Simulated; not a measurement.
# Li2O (111) on Al(111): work function and capacitance, part 3 of 3

Aim: how a film of Li2O (111) changes the work function of Al(111), and how thick it looks to a field.

Plane-wave DFT, PBE-D3(BJ), built-in PAW.

So far, work function, upper face (eV): step 2 (the bare metal) 4.06; step 3 (25 atoms, units 1) 2.96; step 8 (34 atoms, units 2) 2.81; step 13 (43 atoms, units 3) 2.79.

## (14) Single point, 43 atoms, units 3, field 0.1 V/Å

Input file input.yaml:

```yaml
crystal:
  lattice:
    - [5.6583213037, 7.0e-10, 0.0]
    - [-2.8291606525, 4.9002499914, 0.0]
    - [0.0, 0.0, 33.8433926076]
  atoms:
    - { symbol: Al, position: [0.0, 0.0, 0.2659307861] }
    - { symbol: Al, position: [0.0, 0.5, 0.2659307861] }
    - { symbol: Al, position: [0.5, 0.0, 0.2659307861] }
    - { symbol: Al, position: [0.5, 0.5, 0.2659307861] }
    - { symbol: Al, position: [0.3333333333, 0.1666666667, 0.3356972058] }
    - { symbol: Al, position: [0.3333333333, 0.6666666667, 0.3356972058] }
    - { symbol: Al, position: [0.8333333333, 0.1666666667, 0.3356972058] }
    - { symbol: Al, position: [0.8333333333, 0.6666666667, 0.3356972058] }
    - { symbol: Al, position: [0.1666666667, 0.3333333333, 0.4030192769] }
    - { symbol: Al, position: [0.1628016862, 0.8318547382, 0.4024189666] }
    - { symbol: Al, position: [0.669053052, 0.3371983138, 0.4024189666] }
    - { symbol: Al, position: [0.6681452618, 0.830946948, 0.4024189666] }
    - { symbol: Al, position: [-0.0053244719, 0.0002364851, 0.4723925996] }
    - { symbol: Al, position: [0.005560957, 0.5053244719, 0.4723925996] }
    - { symbol: Al, position: [0.5, 0.0, 0.4666935232] }
    - { symbol: Al, position: [0.4997635149, 0.494439043, 0.4723925996] }
    - { symbol: Li, position: [0.1666666667, 0.3333333333, 0.5467014107] }
    - { symbol: Li, position: [0.5, 0.0, 0.5474874034] }
    - { symbol: Li, position: [0.8333333333, 0.6666666667, 0.546641626] }
    - { symbol: O, position: [0.1652886179, 0.6654574635, 0.5657159744] }
    - { symbol: O, position: [0.5001688455, 0.3347113821, 0.5657159744] }
    - { symbol: O, position: [0.8345425365, -0.0001688455, 0.5657159744] }
    - { symbol: Li, position: [0.1653892507, -0.000112126, 0.5846022302] }
    - { symbol: Li, position: [0.500112126, 0.6655013768, 0.5846022302] }
    - { symbol: Li, position: [0.8344986232, 0.3346107493, 0.5846022302] }
    - { symbol: Li, position: [0.1665399936, 0.6665648239, 0.623656002] }
    - { symbol: Li, position: [0.5000248303, 0.3334600064, 0.623656002] }
    - { symbol: Li, position: [0.8334351761, -2.48303e-05, 0.623656002] }
    - { symbol: O, position: [0.1668303167, 2.62501e-05, 0.6426463065] }
    - { symbol: O, position: [0.4999737499, 0.6668040666, 0.6426463065] }
    - { symbol: O, position: [0.8331959334, 0.3331696833, 0.6426463065] }
    - { symbol: Li, position: [0.1666666667, 0.3333333333, 0.661776183] }
    - { symbol: Li, position: [0.5, 0.0, 0.6617668319] }
    - { symbol: Li, position: [0.8333333333, 0.6666666667, 0.6617778217] }
    - { symbol: Li, position: [0.1667476122, 1.09586e-05, 0.700431686] }
    - { symbol: Li, position: [0.4999890414, 0.6667366536, 0.700431686] }
    - { symbol: Li, position: [0.8332633464, 0.3332523878, 0.700431686] }
    - { symbol: O, position: [0.1666666667, 0.3333333333, 0.7201936978] }
    - { symbol: O, position: [0.5, 0.0, 0.7202100147] }
    - { symbol: O, position: [0.8333333333, 0.6666666667, 0.7201908892] }
    - { symbol: Li, position: [0.1666380376, 0.6666416481, 0.7379549599] }
    - { symbol: Li, position: [0.5000036106, 0.3333619624, 0.7379549599] }
    - { symbol: Li, position: [0.8333583519, -3.6106e-06, 0.7379549599] }
kpoints:
  mp_grid: { grid: [6, 6, 1] }
hamiltonian:
  xc: pbe
  dispersion: d3bj
scf:
  occupations: { method: fermi_dirac, width: 0.1 }
  convergence: { dr2_threshold: 1.0e-10 }
efield:
  axis: 3
  dipole_correction: true
  ramp_position: 0.97
  ramp_width: 0.06
  amplitude: 0.1
output:
  write_potential: true
  write_density: true
  volumetric_format: npy
```

On the command line:

```console
$ dft run input.yaml --threads 4 --pin off --max-ram 8192MiB --backend cpu --events-out ev --progress --plain --runs-dir out
```

It took 5 min on 4 threads of AMD EPYC (Zen 3), shared host; peak memory 2.7 GiB.

The dipole is 0.437 e·Å.

## (15) Single point, 43 atoms, units 3, field -0.1 V/Å

input.yaml, as its differences from that of step 14:

```diff
@@ -62,3 +62,3 @@
   ramp_width: 0.06
-  amplitude: 0.1
+  amplitude: -0.1
 output:
```

Run time: 5.9 min. Hardware: 4 threads; peak memory 2.7 GiB.

The dipole is -0.0691 e·Å.

## (16) Relaxing in the field, 43 atoms, units 3, field 0.1 V/Å

input.yaml, as its differences from that of step 15:

```diff
@@ -62,3 +62,7 @@
   ramp_width: 0.06
-  amplitude: -0.1
+  amplitude: 0.1
+relax:
+  f_tol: 0.001
+  max_steps: 60
+  constraints: [{ sites: [0, 1, 2, 3, 4, 5, 6, 7] }]
 output:
```

Run time: 11 min. Hardware: 4 threads; peak memory 2.5 GiB; 31 min of CPU time.

The relaxation took 6 steps and lowered the energy by 0.0012 eV; the largest force on the free atoms ends at 1.5e-4 eV/Å.

The dipole is 0.461 e·Å.

## (17) Field on, atoms free, 43 atoms, units 3, field -0.1 V/Å

input.yaml, as its differences from that of step 16:

```diff
@@ -62,3 +62,3 @@
   ramp_width: 0.06
-  amplitude: 0.1
+  amplitude: -0.1
 relax:
```

It took 8.3 min on 4 threads; peak memory 2.5 GiB.

The relaxation took 5 steps and lowered the energy by 0.0013 eV; the largest force on the free atoms ends at 9.6e-4 eV/Å.

The dipole is -0.0944 e·Å.

## (18) Work function against thickness

This step: plane-wave DFT, PBE-D3(BJ), built-in PAW; work function against the film's thickness.

The runs are now put side by side.

Work function, upper face against units of the film:

```csv
units of the film,"work function, upper face (eV)"
0.00,4.06
1.00,2.96
2.00,2.81
3.00,2.79
```

The dipole along the normal by units of the film:

```csv
units of the film,dipole along the normal (e·Å)
0.00,-0.00103
1.00,0.160
2.00,0.180
3.00,0.184
```

## (19) The same run with other settings

This step: plane-wave DFT, PBE-D3(BJ), built-in PAW.

System of this step: 1 unit of Li2O (111) on Al(111). The cell holds 25 atoms: 16 Al, 6 Li and 3 O. Cell: a = 5.658 Å, b = 5.658 Å, c = 28.509 Å, α = 90.0°, β = 90.0°, γ = 120.0°. Regions: metal, 16 atoms (16 Al); film, 9 atoms (6 Li and 3 O). Vacuum lies along c.

An input spoilt on purpose, to show how the run answers: it repeats the earlier run at 0.1 V/Å, 1 unit with efield.ramp_width from 0.0638 to 0.9, and scf.max_iter set to 75.

Input file input.yaml:

```yaml
crystal:
  lattice:
    - [5.6583213037, 7.0e-10, 0.0]
    - [-2.8291606525, 4.9002499914, 0.0]
    - [0.0, 0.0, 28.5086761203]
  atoms:
    - { symbol: Al, position: [0.0, 0.0, 0.3156933686] }
    - { symbol: Al, position: [0.0, 0.5, 0.3156933686] }
    - { symbol: Al, position: [0.5, 0.0, 0.3156933686] }
    - { symbol: Al, position: [0.5, 0.5, 0.3156933686] }
    - { symbol: Al, position: [0.3333333333, 0.1666666667, 0.3985149042] }
    - { symbol: Al, position: [0.3333333333, 0.6666666667, 0.3985149042] }
    - { symbol: Al, position: [0.8333333333, 0.1666666667, 0.3985149042] }
    - { symbol: Al, position: [0.8333333333, 0.6666666667, 0.3985149042] }
    - { symbol: Al, position: [0.1666666667, 0.3333333333, 0.4785902971] }
    - { symbol: Al, position: [0.1629161851, 0.8318006246, 0.4778720104] }
    - { symbol: Al, position: [0.6688844395, 0.3370838149, 0.4778720104] }
    - { symbol: Al, position: [0.6681993754, 0.8311155605, 0.4778720104] }
    - { symbol: Al, position: [-0.0051711195, 0.0002053496, 0.5610781769] }
    - { symbol: Al, position: [0.0053764691, 0.5051711195, 0.5610781769] }
    - { symbol: Al, position: [0.5, 0.0, 0.554392968] }
    - { symbol: Al, position: [0.4997946504, 0.4946235309, 0.5610781769] }
    - { symbol: Li, position: [0.1666666667, 0.3333333333, 0.6501075536] }
    - { symbol: Li, position: [0.5, 0.0, 0.6510348581] }
    - { symbol: Li, position: [0.8333333333, 0.6666666667, 0.6500180347] }
    - { symbol: O, position: [0.1653795427, 0.6655401207, 0.673774771] }
    - { symbol: O, position: [0.500160578, 0.3346204573, 0.673774771] }
    - { symbol: O, position: [0.8344598793, -0.000160578, 0.673774771] }
    - { symbol: Li, position: [0.1650960835, -0.0001709526, 0.6945348488] }
    - { symbol: Li, position: [0.5001709526, 0.6652670362, 0.6945348488] }
    - { symbol: Li, position: [0.8347329638, 0.3349039165, 0.6945348488] }
kpoints:
  mp_grid: { grid: [6, 6, 1] }
hamiltonian:
  xc: pbe
  dispersion: d3bj
scf:
  occupations: { method: fermi_dirac, width: 0.1 }
  convergence: { dr2_threshold: 1.0e-10 }
  max_iter: 75
efield:
  axis: 3
  dipole_correction: true
  ramp_position: 0.9744
  ramp_width: 0.9
  amplitude: 0.1
output:
  write_potential: true
  write_density: true
  volumetric_format: npy
```

Wall time 0.81 s (4 threads); peak memory 0.58 GiB.

The program refused the input before any cycle.

The program's message: “Error: efield: ion 0 (Al) at fractional coordinate 0.3157 along the field axis lies inside the sawtooth ramp with 2 of the planes that the density is read on at each end, [0.9640, 0.8848] — the ramp m …”

The fault put into the input: a ramp so wide that it reaches the atoms.

## (20) A changed input

Another changed input: it repeats the earlier run at 0.1 V/Å, 1 unit with accuracy to low.

input.yaml, as its differences from that of step 19:

```diff
@@ -39,3 +39,2 @@
   convergence: { dr2_threshold: 1.0e-10 }
-  max_iter: 75
 efield:
@@ -44,3 +43,3 @@
   ramp_position: 0.9744
-  ramp_width: 0.9
+  ramp_width: 0.0638
   amplitude: 0.1
@@ -50 +49,2 @@
   volumetric_format: npy
+accuracy: low
```

Elapsed: 63 s, on 4 threads; peak memory 1.5 GiB.

```csv
quantity,this run,earlier run,difference
dipole along the normal (e·Å),0.3617,0.3617,0
```

The dipole moves by under 0.5 % or 5e-5 e·Å.

The change did no harm here.

## (21) Summary of results

```
work function of the strained metal : 4.06 eV
work function with 1 unit           : 2.96 eV
work function with 2 units          : 2.81 eV
work function with 3 units          : 2.79 eV
```

What this shows: The thickest film changes the work function by -1.27 eV, to 2.79 eV; no ε of the film was obtained. The change is set by the first layers and then levels off. A fall is what compression of the metal's electron tail, or electrons passing from film to metal, would give. In some field runs the program warns of electrons in the vacuum, so the response of those films is left out. Film thickness counts from the metal's top layer to the film's top atom, and the fit includes the thinnest film, which has no interior. The metal is strained by -1.2 % against its tabulated lattice to fit the film, and one registry was run.

[Logs are printed without paths, hosts, clocks, repeated set-up lines and the standing remarks that a program may print on its own settings, such as how far it seeks lower states.]

[Hosts, paths, dates, database ids (printed as entryN), source tags and the programs' standing remarks are cut or masked in the printed files.]

[Maps of the electrostatic potential energy from the program leave out the sawtooth potential of an applied field or a dipole correction, so their vacuum need not be flat; planar profiles and work functions include it.]
